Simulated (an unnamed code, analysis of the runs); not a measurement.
# From contact to tunnelling in a linear C chain, part 2 of 3

Aim: how does the conductance of a linear C chain fall as one bond is opened?

unnamed code; DFT PBE, plane waves, PAW; relaxation of a chain's period (the session's first sound run).

So far, conductance of the junction (G₀): step 4 (transmission, stretch of the bond -0.2 Å, k-mesh 1×1×6) 1.87; step 5 (stretch of the bond 0.3 Å) 1.70. Also conductance of the lead as this run defines it (G₀): step 3 (bands of the perfect wire) 2.00.

**7. Transmission, stretch of the bond 0.7 Å, k-mesh 1×1×6**

This step: DFT PBE, plane waves, PAW; transmission of a junction in a chain (unnamed code).

The bond is now opened by 0.7 Å, the other bonds kept.

The cell differs from the one that the last finished run ended in (c 20.820 → 21.220 Å).

File input.yaml:

```yaml
crystal:
  lattice:
    - [7.5, 0.0, 0.0]
    - [0.0, 7.5, 0.0]
    - [0.0, 0.0, 21.2202488094]
  atoms:
    - { symbol: C, position: [0.5, 0.5, 0.0] }
    - { symbol: C, position: [0.5, 0.5, 0.06043829] }
    - { symbol: C, position: [0.5, 0.5, 0.12087658] }
    - { symbol: C, position: [0.5, 0.5, 0.18131487] }
    - { symbol: C, position: [0.5, 0.5, 0.24175316] }
    - { symbol: C, position: [0.5, 0.5, 0.30219145] }
    - { symbol: C, position: [0.5, 0.5, 0.36262974] }
    - { symbol: C, position: [0.5, 0.5, 0.42306803] }
    - { symbol: C, position: [0.5, 0.5, 0.51649368] }
    - { symbol: C, position: [0.5, 0.5, 0.57693197] }
    - { symbol: C, position: [0.5, 0.5, 0.63737026] }
    - { symbol: C, position: [0.5, 0.5, 0.69780855] }
    - { symbol: C, position: [0.5, 0.5, 0.75824684] }
    - { symbol: C, position: [0.5, 0.5, 0.81868513] }
    - { symbol: C, position: [0.5, 0.5, 0.87912342] }
    - { symbol: C, position: [0.5, 0.5, 0.93956171] }
kpoints:
  mp_grid: { grid: [1, 1, 6] }
scf:
  occupations: { method: fermi_dirac, width: 0.05 }
hamiltonian:
  xc: pbe
output:
  transmission:
    e_range: [-2, 2]
    de: 0.035
    kmesh: [1, 1]
    reduced_basis: true
    leads: [[15, 0]]
  dos: { projected: true, e_range: [-4, 3] }
  write_potential: true
  write_density: true
  volumetric_format: npy
```

Run with:

```console
$ dft run input.yaml --threads 4 --pin off --max-ram 8192MiB --backend cpu --events-out ev --progress --plain --runs-dir out
```

Wall time 13 s (4 threads of Intel Xeon Platinum 8488C (Sapphire Rapids), shared host); peak memory 1.7 GiB; 46 s of CPU time.

The transmission, one spin by energy, zero at the Fermi level:

| energy (eV) | transmission, one spin |
| --- | --- |
| -2.000 | 0.483 |
| -1.790 | 0.500 |
| -1.615 | 0.520 |
| -1.405 | 0.551 |
| -1.195 | 0.590 |
| -0.985 | 0.636 |
| -0.810 | 0.675 |
| -0.600 | 0.720 |
| -0.390 | 0.757 |
| -0.215 | 0.779 |
| -0.005 | 0.794 |
| 0.135 | 0.797 |
| 0.205 | 0.796 |
| 0.415 | 0.789 |
| 0.590 | 0.779 |
| 0.800 | 0.765 |
| 1.010 | 0.752 |
| 1.185 | 0.744 |
| 1.395 | 0.738 |
| 1.605 | 0.737 |
| 1.815 | 0.740 |

The conductance is 0.794 G₀, with 2 channels a spin open in the lead. The conductance is 0.47 times that of the last run that gave one. The lead's Hamiltonian steps by 3.9 meV, which the program lets pass, though it counts in the error estimate.

**8. The open system, stretch of the bond 1.2 Å, k-mesh 1×1×6**

The bond is now opened by 1.2 Å, the other bonds kept.

The cell differs from the one that the last finished run ended in (c 21.220 → 21.720 Å).

input.yaml, the sections that differ from step 7:

```yaml
crystal:
  lattice:
    - [7.5, 0.0, 0.0]
    - [0.0, 7.5, 0.0]
    - [0.0, 0.0, 21.7202488094]
  atoms:
    - { symbol: C, position: [0.5, 0.5, 0.0] }
    - { symbol: C, position: [0.5, 0.5, 0.059047001] }
    - { symbol: C, position: [0.5, 0.5, 0.118094002] }
    - { symbol: C, position: [0.5, 0.5, 0.177141003] }
    - { symbol: C, position: [0.5, 0.5, 0.236188004] }
    - { symbol: C, position: [0.5, 0.5, 0.295235004] }
    - { symbol: C, position: [0.5, 0.5, 0.354282005] }
    - { symbol: C, position: [0.5, 0.5, 0.413329006] }
    - { symbol: C, position: [0.5, 0.5, 0.527623993] }
    - { symbol: C, position: [0.5, 0.5, 0.586670994] }
    - { symbol: C, position: [0.5, 0.5, 0.645717995] }
    - { symbol: C, position: [0.5, 0.5, 0.704764996] }
    - { symbol: C, position: [0.5, 0.5, 0.763811996] }
    - { symbol: C, position: [0.5, 0.5, 0.822858997] }
    - { symbol: C, position: [0.5, 0.5, 0.881905998] }
    - { symbol: C, position: [0.5, 0.5, 0.940952999] }
# kpoints, scf, hamiltonian, output: as in step 7
```

It took 14 s on 4 threads; peak memory 1.7 GiB.

The conductance is 0.113 G₀, with 2 channels a spin open in the lead. The conductance is 0.14 times that of the last run that gave one. The lead's Hamiltonian steps by 2.9 meV, which the program lets pass, though it counts in the error estimate.

**9. Transmission between the leads, stretch of the bond 1.8 Å, k-mesh 1×1×6**

The bond is now opened by 1.8 Å, the other bonds kept.

The cell differs from the one that the last finished run ended in (c 21.720 → 22.320 Å).

File input.yaml:

```yaml
crystal:
  lattice:
    - [7.5, 0.0, 0.0]
    - [0.0, 7.5, 0.0]
    - [0.0, 0.0, 22.3202488094]
  atoms:
    - { symbol: C, position: [0.5, 0.5, 0.0] }
    - { symbol: C, position: [0.5, 0.5, 0.057459734] }
    - { symbol: C, position: [0.5, 0.5, 0.114919467] }
    - { symbol: C, position: [0.5, 0.5, 0.172379201] }
    - { symbol: C, position: [0.5, 0.5, 0.229838934] }
    - { symbol: C, position: [0.5, 0.5, 0.287298668] }
    - { symbol: C, position: [0.5, 0.5, 0.344758402] }
    - { symbol: C, position: [0.5, 0.5, 0.402218135] }
    - { symbol: C, position: [0.5, 0.5, 0.540322131] }
    - { symbol: C, position: [0.5, 0.5, 0.597781865] }
    - { symbol: C, position: [0.5, 0.5, 0.655241598] }
    - { symbol: C, position: [0.5, 0.5, 0.712701332] }
    - { symbol: C, position: [0.5, 0.5, 0.770161066] }
    - { symbol: C, position: [0.5, 0.5, 0.827620799] }
    - { symbol: C, position: [0.5, 0.5, 0.885080533] }
    - { symbol: C, position: [0.5, 0.5, 0.942540266] }
kpoints:
  mp_grid: { grid: [1, 1, 6] }
scf:
  occupations: { method: fermi_dirac, width: 0.05 }
hamiltonian:
  xc: pbe
output:
  transmission:
    e_range: [-2, 2]
    de: 0.035
    kmesh: [1, 1]
    reduced_basis: true
    leads: [[15, 0]]
  dos: { projected: true, e_range: [-4, 3] }
  write_potential: true
  write_density: true
  volumetric_format: npy
  elf: true
```

Elapsed: 15 s, on 4 threads; peak memory 1.7 GiB; 53 s of CPU time.

The conductance is 0.00861 G₀, with 2 channels a spin open in the lead. The conductance is 0.076 times that of the last run that gave one. The lead's Hamiltonian steps by 8.8 meV, which the program lets pass, though it counts in the error estimate.

**10. Conductance and thermopower from T(E)**

This step: Landauer integrals over the computed T(E), interpolated linearly between its energies (analysis of the runs above).

This step gave:

```yaml
conductance_at_300_k_interpolated_from_t_e: 0.008613 G₀
thermopower_at_300_k: -3.157 μV/K
lorenz_number_over_l0: 0.9973
```

T(E) held rigid; rough near sharp steps of T(E). Conductance at 300 K against shift of the leads' level:

| shift of the leads' level (eV) | conductance at 300 K (G₀) |
| --- | --- |
| -1.6 | 0.00202 |
| -1.4 | 0.00253 |
| -1.2 | 0.00316 |
| -1.0 | 0.00393 |
| -0.8 | 0.00483 |
| -0.6 | 0.00582 |
| -0.4 | 0.00684 |
| -0.2 | 0.00779 |
| 0.0 | 0.00861 |
| 0.2 | 0.00927 |
| 0.4 | 0.00976 |
| 0.6 | 0.0101 |
| 0.8 | 0.0104 |
| 1.0 | 0.0107 |
| 1.2 | 0.0110 |
| 1.4 | 0.0113 |
| 1.6 | 0.0118 |

T(E) held rigid; rough near sharp steps of T(E). Thermopower at 300 K against shift of the leads' level:

| shift of the leads' level (eV) | thermopower at 300 K (μV/K) |
| --- | --- |
| -1.65 | -8.15 |
| -1.55 | -8.21 |
| -1.40 | -8.25 |
| -1.30 | -8.23 |
| -1.20 | -8.15 |
| -1.10 | -8.02 |
| -0.95 | -7.70 |
| -0.85 | -7.40 |
| -0.75 | -7.03 |
| -0.65 | -6.60 |
| -0.50 | -5.87 |
| -0.40 | -5.33 |
| -0.30 | -4.78 |
| -0.15 | -3.95 |
| -0.05 | -3.41 |
| 0.05 | -2.91 |
| 0.15 | -2.46 |
| 0.30 | -1.88 |
| 0.40 | -1.57 |
| 0.50 | -1.32 |
| 0.65 | -1.06 |
| 0.75 | -0.960 |
| 0.85 | -0.911 |
| 0.95 | -0.908 |
| 1.10 | -0.977 |
| 1.20 | -1.06 |
| 1.30 | -1.17 |
| 1.40 | -1.30 |
| 1.55 | -1.52 |
| 1.65 | -1.67 |

The two levels move by half the bias each and T(E) is held rigid. Current from the zero-bias T(E) against bias:

| bias (V) | current from the zero-bias T(E) (μA) |
| --- | --- |
| 0.000 | 0 |
| 0.100 | 0.0667 |
| 0.200 | 0.133 |
| 0.300 | 0.200 |
| 0.400 | 0.266 |
| 0.500 | 0.332 |
| 0.600 | 0.397 |
| 0.700 | 0.463 |
| 0.800 | 0.527 |
| 0.900 | 0.591 |
| 1.000 | 0.655 |
| 1.100 | 0.717 |
| 1.200 | 0.779 |
| 1.300 | 0.841 |
| 1.400 | 0.902 |
| 1.500 | 0.962 |
| 1.600 | 1.02 |
| 1.700 | 1.08 |
| 1.800 | 1.14 |
| 1.900 | 1.20 |
| 2.000 | 1.25 |

The thermopower is -3.16 μV/K. The Lorenz ratio is 1.00, where the Wiedemann-Franz law gives 1. Moving the level by up to 0.1 eV either way gives -3.7 to -2.7 μV/K.

**11. Transmission, stretch of the bond 2.5 Å, k-mesh 1×1×6**

This step: DFT PBE, plane waves, PAW; transmission of a junction in a chain (unnamed code).

The bond is now opened by 2.5 Å, the other bonds kept.

The cell differs from the one that the last finished run ended in (c 22.320 → 23.020 Å).

File input.yaml:

```yaml
crystal:
  lattice:
    - [7.5, 0.0, 0.0]
    - [0.0, 7.5, 0.0]
    - [0.0, 0.0, 23.0202488094]
  atoms:
    - { symbol: C, position: [0.5, 0.5, 0.0] }
    - { symbol: C, position: [0.5, 0.5, 0.055712497] }
    - { symbol: C, position: [0.5, 0.5, 0.111424995] }
    - { symbol: C, position: [0.5, 0.5, 0.167137492] }
    - { symbol: C, position: [0.5, 0.5, 0.222849989] }
    - { symbol: C, position: [0.5, 0.5, 0.278562487] }
    - { symbol: C, position: [0.5, 0.5, 0.334274984] }
    - { symbol: C, position: [0.5, 0.5, 0.389987481] }
    - { symbol: C, position: [0.5, 0.5, 0.554300021] }
    - { symbol: C, position: [0.5, 0.5, 0.610012519] }
    - { symbol: C, position: [0.5, 0.5, 0.665725016] }
    - { symbol: C, position: [0.5, 0.5, 0.721437513] }
    - { symbol: C, position: [0.5, 0.5, 0.777150011] }
    - { symbol: C, position: [0.5, 0.5, 0.832862508] }
    - { symbol: C, position: [0.5, 0.5, 0.888575005] }
    - { symbol: C, position: [0.5, 0.5, 0.944287503] }
kpoints:
  mp_grid: { grid: [1, 1, 6] }
scf:
  occupations: { method: fermi_dirac, width: 0.05 }
hamiltonian:
  xc: pbe
output:
  transmission:
    e_range: [-2, 2]
    de: 0.035
    kmesh: [1, 1]
    reduced_basis: true
    leads: [[15, 0]]
  dos: { projected: true, e_range: [-4, 3] }
  write_potential: true
  write_density: true
  volumetric_format: npy
```

Run time: 14 s. Hardware: 4 threads; peak memory 1.8 GiB.

The transmission, one spin by energy, zero at the Fermi level:

energy (eV), transmission, one spin and a bar:
```
   -2.000    0.00008 
   -1.895    0.00009 
   -1.790    0.00010 #
   -1.685    0.00011 #
   -1.615    0.00012 #
   -1.510    0.00014 ##
   -1.405    0.00016 ##
   -1.300    0.00018 ###
   -1.195    0.00021 ###
   -1.090    0.00024 ####
   -0.985    0.00027 #####
   -0.915    0.00029 ######
   -0.810    0.00033 ######
   -0.705    0.00037 ########
   -0.600    0.00041 #########
   -0.495    0.00046 ##########
   -0.390    0.00050 ###########
   -0.285    0.00055 ############
   -0.215    0.00058 #############
   -0.110    0.00062 ##############
   -0.005    0.00066 ###############
    0.100    0.00070 ################
    0.205    0.00073 #################
    0.310    0.00077 ##################
    0.415    0.00080 ##################
    0.485    0.00081 ###################
    0.590    0.00084 ###################
    0.695    0.00086 ####################
    0.800    0.00089 #####################
    0.905    0.00091 #####################
    1.010    0.00094 ######################
    1.115    0.00097 #######################
    1.185    0.00099 #######################
    1.290    0.00102 ########################
    1.395    0.00105 #########################
    1.500    0.00109 ##########################
    1.605    0.00113 ###########################
    1.710    0.00117 ############################
    1.815    0.00122 #############################
    1.885    0.00126 ##############################
```

The conductance is 6.6e-4 G₀, with 2 channels a spin open in the lead. The conductance is 0.077 times that of the last run that gave one. The lead's Hamiltonian steps by 10.6 meV, which the program lets pass, though it counts in the error estimate.

**12. Transmission between the leads, stretch of the bond 3.3 Å, k-mesh 1×1×6**

The bond is now opened by 3.3 Å, the other bonds kept.

The cell differs from the one that the last finished run ended in (c 23.020 → 23.820 Å).

input.yaml, the sections that differ from step 11:

```yaml
crystal:
  lattice:
    - [7.5, 0.0, 0.0]
    - [0.0, 7.5, 0.0]
    - [0.0, 0.0, 23.8202488094]
  atoms:
    - { symbol: C, position: [0.5, 0.5, 0.0] }
    - { symbol: C, position: [0.5, 0.5, 0.0538414] }
    - { symbol: C, position: [0.5, 0.5, 0.107682801] }
    - { symbol: C, position: [0.5, 0.5, 0.161524201] }
    - { symbol: C, position: [0.5, 0.5, 0.215365601] }
    - { symbol: C, position: [0.5, 0.5, 0.269207001] }
    - { symbol: C, position: [0.5, 0.5, 0.323048402] }
    - { symbol: C, position: [0.5, 0.5, 0.376889802] }
    - { symbol: C, position: [0.5, 0.5, 0.569268798] }
    - { symbol: C, position: [0.5, 0.5, 0.623110198] }
    - { symbol: C, position: [0.5, 0.5, 0.676951598] }
    - { symbol: C, position: [0.5, 0.5, 0.730792999] }
    - { symbol: C, position: [0.5, 0.5, 0.784634399] }
    - { symbol: C, position: [0.5, 0.5, 0.838475799] }
    - { symbol: C, position: [0.5, 0.5, 0.892317199] }
    - { symbol: C, position: [0.5, 0.5, 0.9461586] }
# kpoints, scf, hamiltonian, output: as in step 11
```

Run time: 16 s. Hardware: 4 threads; peak memory 1.8 GiB; 55 s of CPU time.

The transmission, one spin by energy, zero at the Fermi level:

energy (eV), transmission, one spin and a bar:
```
    -2.00    0.00000 
    -1.90    0.00000 
    -1.79    0.00001 
    -1.69    0.00001 #
    -1.58    0.00001 #
    -1.48    0.00001 #
    -1.37    0.00001 #
    -1.23    0.00001 ##
    -1.12    0.00001 ##
    -1.02    0.00001 ###
    -0.92    0.00002 ####
    -0.81    0.00002 ####
    -0.70    0.00002 #####
    -0.60    0.00002 ######
    -0.49    0.00003 #######
    -0.39    0.00003 #######
    -0.28    0.00003 ########
    -0.18    0.00004 #########
    -0.07    0.00004 ##########
    -0.01    0.00004 ###########
     0.07    0.00004 ###########
     0.17    0.00005 ############
     0.28    0.00005 #############
     0.38    0.00005 ##############
     0.48    0.00006 ##############
     0.59    0.00006 ###############
     0.69    0.00006 ################
     0.80    0.00006 #################
     0.91    0.00007 #################
     1.01    0.00007 ##################
     1.11    0.00007 ###################
     1.22    0.00008 ####################
     1.36    0.00008 #####################
     1.47    0.00009 ######################
     1.57    0.00009 ########################
     1.68    0.00010 #########################
     1.78    0.00010 ##########################
     1.89    0.00011 ############################
     1.99    0.00011 ##############################
```

The conductance is 4.3e-5 G₀, with 2 channels a spin open in the lead. The conductance is 0.065 times that of the last run that gave one. The lead's Hamiltonian steps by 10.9 meV, which the program lets pass, though it counts in the error estimate.

**13. The open system, stretch of the bond 4.2 Å, k-mesh 1×1×5**

The bond is now opened by 4.2 Å, the other bonds kept.

The cell differs from the one that the last finished run ended in (c 23.820 → 24.720 Å).

input.yaml, the sections that differ from step 12:

```yaml
crystal:
  lattice:
    - [7.5, 0.0, 0.0]
    - [0.0, 7.5, 0.0]
    - [0.0, 0.0, 24.7202488094]
  atoms:
    - { symbol: C, position: [0.5, 0.5, 0.0] }
    - { symbol: C, position: [0.5, 0.5, 0.051881175] }
    - { symbol: C, position: [0.5, 0.5, 0.10376235] }
    - { symbol: C, position: [0.5, 0.5, 0.155643525] }
    - { symbol: C, position: [0.5, 0.5, 0.207524699] }
    - { symbol: C, position: [0.5, 0.5, 0.259405874] }
    - { symbol: C, position: [0.5, 0.5, 0.311287049] }
    - { symbol: C, position: [0.5, 0.5, 0.363168224] }
    - { symbol: C, position: [0.5, 0.5, 0.584950601] }
    - { symbol: C, position: [0.5, 0.5, 0.636831776] }
    - { symbol: C, position: [0.5, 0.5, 0.688712951] }
    - { symbol: C, position: [0.5, 0.5, 0.740594126] }
    - { symbol: C, position: [0.5, 0.5, 0.792475301] }
    - { symbol: C, position: [0.5, 0.5, 0.844356475] }
    - { symbol: C, position: [0.5, 0.5, 0.89623765] }
    - { symbol: C, position: [0.5, 0.5, 0.948118825] }
kpoints:
  mp_grid: { grid: [1, 1, 5] }
# scf, hamiltonian, output: as in step 12
```

Elapsed: 15 s, on 4 threads; peak memory 1.6 GiB.

The conductance is 2.1e-6 G₀, with 2 channels a spin open in the lead. The conductance is 0.048 times that of the last run that gave one. The lead's Hamiltonian steps by 11.0 meV, which the program lets pass, though it counts in the error estimate.

(Part 2 of 3 ends here.)

[Logs are printed without paths, hosts, clocks, repeated set-up lines and the standing remarks that a program may print on its own settings, such as how far it seeks lower states.]

[Hosts, paths, dates, database ids (printed as entryN), source tags and the programs' standing remarks are cut or masked in the printed files.]
